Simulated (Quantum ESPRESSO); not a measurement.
# LaBe3 (Fm-3m): zone-centre phonons

Which modes does LaBe3 (Fm-3m) have at the zone centre?

Program: Quantum ESPRESSO 7.5. Level of theory: DFT LDA, scalar-relativistic, plane waves, GBRV ultrasoft pseudopotentials. Results are calculated unless marked as measured.

The structure was built from a prototype and need not be the compound's stable phase.

### Step 1. Starting point

The structure is cubic, space group Fm-3m (No. 225). The conventional cell has a = 6.164 Å, b = 6.164 Å, c = 6.164 Å, α = 90.00°, β = 90.00°, γ = 90.00°. La has 8 Be at 2.67 Å nearest. Be has 8 Be at 2.67 Å nearest. Be has 4 Be at 2.67 Å and 4 La at 2.67 Å nearest. Farther neighbours are not listed.

### Step 2. A probe with smearing

Before anything dear is run, a loose run with smearing shows whether this is a metal and how far the cell is from rest.

Input file probe.in:

```
 &control
    calculation='scf',
    prefix='x',
    outdir='./tmp',
    pseudo_dir='./pseudo',
    tprnfor=.true.,
    tstress=.true.,
    verbosity='high',
 /
 &system
    ibrav=2,
    celldm(1)=11.64892602,
    nat=4,
    ntyp=2,
    ecutwfc=45.0,
    ecutrho=270.0,
    occupations='smearing',
    smearing='gaussian',
    degauss=0.01,
 /
 &electrons
    conv_thr=1.0d-07,
    mixing_beta=0.7,
    electron_maxstep=100,
 /
ATOMIC_SPECIES
 La    138.9055  La.upf
 Be      9.0122  Be.upf
ATOMIC_POSITIONS crystal
 La     0.000000000   0.000000000   0.000000000
 Be     0.500000000   0.500000000   0.500000000
 Be     0.750000000   0.750000000   0.750000000
 Be     0.250000000   0.250000000   0.250000000
K_POINTS automatic
 6 6 6 0 0 0
```

The run is started by

```console
OMP_NUM_THREADS=1 mpirun -n 4 pw.x -nk 4 -in probe.in > probe.out
```

Log:

```text
[banners, grids, parts of the stress and lines that vanish by symmetry left out]
Program PWSCF v.7.5
     bravais-lattice index     =            2
     lattice parameter (alat)  =      11.6489  a.u.
[...]
kinetic-energy cutoff     =      45.0000  Ry
     charge density cutoff     =     270.0000  Ry
     scf convergence threshold =      1.0E-07
[...]
Exchange-correlation=  SLA  PZ   NOGX NOGC
                           (   1   1   0   0   0   0   0)
[...]
48 Sym. Ops., with inversion, found
[...]
(     0          1          0      )
                  (     0          0          1      )
[...]
(  0.0000000  1.0000000  0.0000000 )
                  (  0.0000000  0.0000000  1.0000000 )
[...]
(     1          0         -1      )
                  (     0          0         -1      )
[...]
(     0          1          0      )
[...]
( -1.0000000  0.0000000  0.0000000 )
                  (  0.0000000  1.0000000  0.0000000 )
[...]
number of k points=    16  Gaussian smearing, width (Ry)=  0.0100
[...]
End of self-consistent calculation
[...]
the Fermi energy is     9.7485 ev
!    total energy              =    -186.06417051 Ry
[...]
convergence has been achieved in   7 iterations
[...]
atom    1 type  1   force =     0.00000000    0.00000000    0.00000000
     atom    2 type  2   force =     0.00000000    0.00000000    0.00000000
     atom    3 type  2   force =     0.00000000    0.00000000    0.00000000
     atom    4 type  2   force =    -0.00000000   -0.00000000    0.00000000
[...]
Total force =     0.000000     Total SCF correction =     0.000000
[...]
total   stress  (Ry/bohr**3)                   (kbar)     P=       36.74
[...]
XML data file, charge density, pseudopotentials, collected wavefunctions

   JOB DONE.
```

Run time: 6.2 s. Hardware: 4 MPI ranks of Arm Neoverse V1, shared host.

Read from the output:

```yaml
volume_per_atom: 14.64 Å³
pressure: 3.674 GPa
gap_on_the_k_mesh: 0 eV
```

No gap opens on this mesh, so smearing is kept; the start stands at 3.7 GPa.

### Step 3. Relaxing the cell and atoms

The relaxation runs at a cutoff a fifth above that of the response, since stress converges more slowly with the basis than frequencies do. Forces and stress are brought to rest with tight thresholds.

Input file relax.in:

```
 &control
    calculation='vc-relax',
    prefix='x',
    outdir='./tmp',
    pseudo_dir='./pseudo',
    tprnfor=.true.,
    tstress=.true.,
    forc_conv_thr=2.0d-05,
    etot_conv_thr=1.0d-07,
    nstep=40,
 /
 &system
    ibrav=2,
    celldm(1)=11.64892602,
    nat=4,
    ntyp=2,
    ecutwfc=54,
    ecutrho=324.0,
    occupations='smearing',
    smearing='mv',
    degauss=0.02,
 /
 &electrons
    conv_thr=1.0d-11,
    mixing_beta=0.7,
    electron_maxstep=100,
 /
 &ions
 /
 &cell
    press_conv_thr=0.2,
 /
ATOMIC_SPECIES
 La    138.9055  La.upf
 Be      9.0122  Be.upf
ATOMIC_POSITIONS crystal
 La     0.000000000   0.000000000   0.000000000
 Be     0.500000000   0.500000000   0.500000000
 Be     0.750000000   0.750000000   0.750000000
 Be     0.250000000   0.250000000   0.250000000
K_POINTS automatic
 8 8 8 0 0 0
```

The run is started by

```console
OMP_NUM_THREADS=1 mpirun -n 4 pw.x -nk 4 -in relax.in > relax.out
```

Log:

```text
[banners, grids, parts of the stress and lines that vanish by symmetry left out]
[banner, memory and clock lines left out]
Program PWSCF v.7.5

[...]
kinetic-energy cutoff     =      54.0000  Ry
     charge density cutoff     =     324.0000  Ry
     scf convergence threshold =      1.0E-11
[...]
energy convergence thresh.=      1.0E-07
     force convergence thresh. =      2.0E-05
     press convergence thresh. =      2.0E-01
     Exchange-correlation=  SLA  PZ   NOGX NOGC
                           (   1   1   0   0   0   0   0)
[...]
48 Sym. Ops., with inversion, found
[...]
number of k points=    29  Marzari-Vanderbilt smearing, width (Ry)=  0.0200
[...]
c_bands:  1 eigenvalues not converged
[...]
c_bands:  1 eigenvalues not converged
[...]
End of self-consistent calculation
[...]
the Fermi energy is     9.7938 ev
!    total energy              =    -186.06119750 Ry
[...]
convergence has been achieved in  10 iterations
[...]
atom    1 type  1   force =    -0.00000000   -0.00000000   -0.00000000
     atom    2 type  2   force =     0.00000000    0.00000000    0.00000000
     atom    3 type  2   force =     0.00000000    0.00000000   -0.00000000
     atom    4 type  2   force =     0.00000000    0.00000000    0.00000000
     Total force =     0.000000     Total SCF correction =     0.000000
[...]
total   stress  (Ry/bohr**3)                   (kbar)     P=       35.84
[...]
number of bfgs steps    =   0
[...]
CELL_PARAMETERS (alat= 11.64892602)
[...]
ATOMIC_POSITIONS (crystal)
La               0.0000000000       -0.0000000000        0.0000000000
Be               0.5000000000        0.5000000000        0.5000000000
Be               0.7500000000        0.7500000000        0.7500000000
Be               0.2500000000        0.2500000000        0.2500000000
[...]
New effective cutoffs (rho, wfc):  319.61   53.33
[...]
End of self-consistent calculation
[...]
the Fermi energy is     9.5869 ev
!    total energy              =    -186.06256846 Ry
[...]
convergence has been achieved in   9 iterations
[...]
atom    1 type  1   force =    -0.00000000   -0.00000000    0.00000000
     atom    2 type  2   force =     0.00000000    0.00000000    0.00000000
     atom    3 type  2   force =     0.00000000   -0.00000000   -0.00000000
     atom    4 type  2   force =    -0.00000000    0.00000000    0.00000000
     Total force =     0.000000     Total SCF correction =     0.000000
[...]
total   stress  (Ry/bohr**3)                   (kbar)     P=       19.78
[...]
number of bfgs steps    =   1
[...]
CELL_PARAMETERS (alat= 11.64892602)
[...]
ATOMIC_POSITIONS (crystal)
[...]
New effective cutoffs (rho, wfc):  315.39   52.63
[...]
End of self-consistent calculation
[...]
the Fermi energy is     9.3650 ev
!    total energy              =    -186.06320786 Ry
[...]
convergence has been achieved in  10 iterations
[...]
atom    1 type  1   force =     0.00000000    0.00000000    0.00000000
     atom    2 type  2   force =     0.00000000   -0.00000000    0.00000000
     atom    3 type  2   force =     0.00000000    0.00000000   -0.00000000
     atom    4 type  2   force =     0.00000000    0.00000000    0.00000000
     Total force =     0.000000     Total SCF correction =     0.000000
[...]
total   stress  (Ry/bohr**3)                   (kbar)     P=        3.36
[...]
number of bfgs steps    =   2
[...]
CELL_PARAMETERS (alat= 11.64892602)
[...]
ATOMIC_POSITIONS (crystal)
[...]
New effective cutoffs (rho, wfc):  314.53   52.49
[...]
End of self-consistent calculation
[...]
the Fermi energy is     9.3195 ev
!    total energy              =    -186.06323598 Ry
[...]
convergence has been achieved in   9 iterations
[...]
atom    1 type  1   force =    -0.00000000   -0.00000000   -0.00000000
     atom    2 type  2   force =     0.00000000   -0.00000000   -0.00000000
     atom    3 type  2   force =    -0.00000000    0.00000000   -0.00000000
     atom    4 type  2   force =     0.00000000   -0.00000000    0.00000000
     Total force =     0.000000     Total SCF correction =     0.000000
[...]
total   stress  (Ry/bohr**3)                   (kbar)     P=        0.10
[...]
number of bfgs steps    =   3
[...]
CELL_PARAMETERS (alat= 11.64892602)
[...]
ATOMIC_POSITIONS (crystal)
[...]
New effective cutoffs (rho, wfc):  314.50   52.48
[...]
End of self-consistent calculation
[...]
the Fermi energy is     9.3181 ev
!    total energy              =    -186.06323600 Ry
[...]
convergence has been achieved in   6 iterations
[...]
atom    1 type  1   force =     0.00000000    0.00000000    0.00000000
     atom    2 type  2   force =     0.00000000    0.00000000    0.00000000
     atom    3 type  2   force =     0.00000000   -0.00000000    0.00000000
     atom    4 type  2   force =     0.00000000    0.00000000   -0.00000000
     Total force =     0.000000     Total SCF correction =     0.000000
[...]
total   stress  (Ry/bohr**3)                   (kbar)     P=        0.00
[...]
bfgs converged in   5 scf cycles and   4 bfgs steps
[...]
End of BFGS Geometry Optimization
     Final enthalpy           =    -186.0632359975 Ry
     File ./tmp/x.bfgs deleted, as requested
[...]
CELL_PARAMETERS (alat= 11.64892602)
[...]
ATOMIC_POSITIONS (crystal)
[...]
Be               0.7500000000        0.7500000000        0.7500000000
Be               0.2500000000        0.2500000000        0.2500000000
[...]
Final scf calculation at the relaxed structure.
[...]
kinetic-energy cutoff     =      54.0000  Ry
     charge density cutoff     =     324.0000  Ry
     scf convergence threshold =      1.0E-13
[...]
press convergence thresh. =      2.0E-01
     Exchange-correlation=  SLA  PZ   NOGX NOGC
                           (   1   1   0   0   0   0   0)
[...]
48 Sym. Ops., with inversion, found
[...]
number of k points=    29  Marzari-Vanderbilt smearing, width (Ry)=  0.0200
[...]
c_bands:  1 eigenvalues not converged
     c_bands:  1 eigenvalues not converged
     c_bands:  1 eigenvalues not converged
[...]
End of self-consistent calculation
[...]
the Fermi energy is     9.3181 ev
!    total energy              =    -186.06324445 Ry
[...]
convergence has been achieved in  14 iterations
[...]
atom    1 type  1   force =     0.00000000    0.00000000    0.00000000
     atom    2 type  2   force =    -0.00000000    0.00000000   -0.00000000
     atom    3 type  2   force =     0.00000000   -0.00000000   -0.00000000
     atom    4 type  2   force =    -0.00000000    0.00000000    0.00000000
     Total force =     0.000000     Total SCF correction =     0.000000
[...]
total   stress  (Ry/bohr**3)                   (kbar)     P=        0.00
[...]
XML data file, charge density, pseudopotentials, collected wavefunctions
```

Run time: 75 s. Hardware: 4 MPI ranks.

Relaxation path:

```tsv
step	energy less that of the first step (eV)	largest force (eV/Å)	pressure (GPa)	volume (Å³)
1	0.0000	0.0000	3.58	58.56
2	-0.0187	0.0000	1.98	59.64
3	-0.0274	0.0000	0.34	60.84
4	-0.0277	0.0000	0.01	61.09
5	-0.0277	0.0000	0.00	61.10
6	-0.0278	0.0000	0.00	61.10
```

```tsv
conventional cell, symmetrised	before	after	change
a (Å)	6.164	6.252	+1.4 %
b (Å)	6.164	6.252	+1.4 %
c (Å)	6.164	6.252	+1.4 %
volume (Å³/atom)	14.64	15.27	+4.3 %
```

The relaxed structure:

```cif
data_structure
_symmetry_space_group_name_H-M 'P 1'
_symmetry_Int_Tables_number 1
_cell_length_a 4.4209
_cell_length_b 4.4209
_cell_length_c 4.4209
_cell_angle_alpha 60.000
_cell_angle_beta 60.000
_cell_angle_gamma 60.000
_cell_volume 61.10
loop_
_atom_site_label
_atom_site_type_symbol
_atom_site_fract_x
_atom_site_fract_y
_atom_site_fract_z
_atom_site_occupancy
La1 La 0.00000 0.00000 0.00000 1
Be2 Be 0.50000 0.50000 0.50000 1
Be3 Be 0.75000 0.75000 0.75000 1
Be4 Be 0.25000 0.25000 0.25000 1
```

The last row of the table of steps is pw.x's closing run on a basis chosen anew for the final cell, so its energy can jump.

Read from the output:

```yaml
volume_per_atom: 15.27 Å³
pressure: 0 GPa
```

The volume changes by +4.3 % from the cell with which this run began.

### Step 4. Self-consistent run for the response

Perturbation theory inherits every error of the wavefunctions, so the threshold is set near the limit of the arithmetic. Smearing stays on, as the first look found no gap above 0.3 eV.

Input file scf.in:

```
 &control
    calculation='scf',
    prefix='x',
    outdir='./tmp',
    pseudo_dir='./pseudo',
    tprnfor=.true.,
    tstress=.true.,
 /
 &system
    ibrav=2,
    celldm(1)=11.81468404,
    nat=4,
    ntyp=2,
    ecutwfc=45.0,
    ecutrho=270.0,
    occupations='smearing',
    smearing='mv',
    degauss=0.02,
 /
 &electrons
    conv_thr=1.0d-12,
    mixing_beta=0.7,
    electron_maxstep=100,
 /
ATOMIC_SPECIES
 La    138.9055  La.upf
 Be      9.0122  Be.upf
ATOMIC_POSITIONS crystal
 La     0.000000000   0.000000000   0.000000000
 Be     0.500000000   0.500000000   0.500000000
 Be     0.750000000   0.750000000   0.750000000
 Be     0.250000000   0.250000000   0.250000000
K_POINTS automatic
 8 8 8 0 0 0
```

The run is started by

```console
OMP_NUM_THREADS=1 mpirun -n 4 pw.x -nk 4 -in scf.in > scf.out
```

Log:

```text
[banners, grids, parts of the stress and lines that vanish by symmetry left out]
[banner, memory and clock lines left out]
Program PWSCF v.7.5

[...]
kinetic-energy cutoff     =      45.0000  Ry
     charge density cutoff     =     270.0000  Ry
     scf convergence threshold =      1.0E-12
[...]
Exchange-correlation=  SLA  PZ   NOGX NOGC
                           (   1   1   0   0   0   0   0)
[...]
48 Sym. Ops., with inversion, found
[...]
number of k points=    29  Marzari-Vanderbilt smearing, width (Ry)=  0.0200
[...]
End of self-consistent calculation
[...]
the Fermi energy is     9.3182 ev
!    total energy              =    -186.06314605 Ry
[...]
convergence has been achieved in  11 iterations
[...]
atom    1 type  1   force =     0.00000000    0.00000000   -0.00000000
     atom    2 type  2   force =     0.00000000    0.00000000    0.00000000
     atom    3 type  2   force =     0.00000000    0.00000000    0.00000000
     atom    4 type  2   force =     0.00000000   -0.00000000    0.00000000
     Total force =     0.000000     Total SCF correction =     0.000000
[...]
total   stress  (Ry/bohr**3)                   (kbar)     P=       -0.25
[...]
XML data file, charge density, pseudopotentials, collected wavefunctions
```

It took 12 s on 4 MPI ranks.

Numbers from this step:

| Quantity | Value |
| --- | --- |
| pressure | -0.02500 GPa |

The cell stands at -0.025 GPa, close enough for phonons.

(Part 1 of 2 ends here.)

[Host names and launcher messages were left out of these logs when they were recorded.]

[Logs are printed without paths, hosts, clocks, repeated set-up lines and the standing remarks that a program may print on its own settings, such as how far it seeks lower states.]

[Hosts, paths, dates, database ids (printed as entryN), source tags and the programs' standing remarks are cut or masked in the printed files.]
